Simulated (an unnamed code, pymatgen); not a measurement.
# From a powder pattern to the unit cell

The list is the powder pattern of one crystalline phase, taken with X-rays of λ = 0.6887 Å. Its formula is Rb3N.

Simulated with pymatgen: kinematic powder X-ray diffraction, neutral independent atoms without anomalous dispersion, Lorentz-polarisation factor of an unpolarised beam without monochromator; no thermal factor. Listed are lines of intensity 0.1 or more between 0° and 45°, the first 20.

```csv
2θ (°),I
8.988,15.1
10.382,8.1
14.702,100.0
17.258,9.4
18.031,2.8
20.850,18.9
22.745,4.5
23.344,4.2
25.608,41.3
27.190,3.7
29.654,13.2
31.046,3.7
31.498,2.2
33.250,18.3
34.512,1.3
34.923,1.3
36.530,4.4
37.696,2.0
38.077,1.0
39.574,20.1
```

**Task.** Index the lines, give the cell and say what the absences tell of the space group.

Take 1/d² = (2 sin θ/λ)² for each line. The values are whole multiples N of one number, 0.017258 Å⁻², so the metric is cubic with N = h² + k² + l².

| 2θ (°) | 1/d² (Å⁻²) | N | hkl | a = d√N (Å) |
| --- | --- | --- | --- | --- |
| 8.988 | 0.05178 | 3 | 111 | 7.6119 |
| 10.382 | 0.06903 | 4 | 200 | 7.6120 |
| 14.702 | 0.13806 | 8 | 220 | 7.6123 |
| 17.258 | 0.18984 | 11 | 311 | 7.6120 |
| 18.031 | 0.20708 | 12 | 222 | 7.6123 |
| 20.850 | 0.27613 | 16 | 400 | 7.6121 |
| 22.745 | 0.32791 | 19 | 331 | 7.6120 |
| 23.344 | 0.34517 | 20 | 420 | 7.6120 |
| 25.608 | 0.41419 | 24 | 422 | 7.6121 |
| 27.190 | 0.46596 | 27 | 511, 333 | 7.6122 |
| 29.654 | 0.55226 | 32 | 440 | 7.6121 |
| 31.046 | 0.60402 | 35 | 531 | 7.6121 |
| 31.498 | 0.62129 | 36 | 442, 600 | 7.6121 |
| 33.250 | 0.69033 | 40 | 620 | 7.6121 |
| 34.512 | 0.74210 | 43 | 533 | 7.6121 |
| 34.923 | 0.75933 | 44 | 622 | 7.6122 |
| 36.530 | 0.82839 | 48 | 444 | 7.6121 |
| 37.696 | 0.88016 | 51 | 551, 711 | 7.6121 |
| 38.077 | 0.89738 | 52 | 640 | 7.6123 |
| 39.574 | 0.96645 | 56 | 642 | 7.6121 |

Cell: a = 7.6121 Å; volume 441.1 Å³.

All indices obey h, k, l all odd or all even, so the lattice is face-centred (F). The space group sets no further condition on zones or rows. Absences alone leave F23, Fm-3, F432, F-43m and Fm-3m; intensities must choose among them.

In the model, 4 formula units of Rb3N fill the cell, 27.6 Å³ a site, density 4.07 g/cm³.

Structure used (Rb3N, Fm-3m (no. 225)):

| site | atom | x | y | z |
| --- | --- | --- | --- | --- |
| 4b | Rb | 1/2 | 0 | 0 |
| 8c | Rb | 1/4 | 3/4 | 3/4 |
| 4a | N | 0 | 0 | 0 |

The structure is made up (other elements in a known structure type) and was relaxed with DFT (r2SCAN) in that symmetry; it need not be stable.

Run times and hardware (Rb3N), all on 4 threads of Arm Neoverse V1, shared host:

| program | run | level | atoms | k-mesh | cutoff | wall time |
| --- | --- | --- | --- | --- | --- | --- |
| pymatgen | X-ray powder pattern | – | – | – | – | 1.5 s |
| unnamed code | cell relaxation | r2SCAN | 4 | 6×6×6 | 500 eV | 11 s |

[Logs are printed without paths, hosts, clocks, repeated set-up lines and the standing remarks that a program may print on its own settings, such as how far it seeks lower states.]

[A formula made up here can match a known compound.]
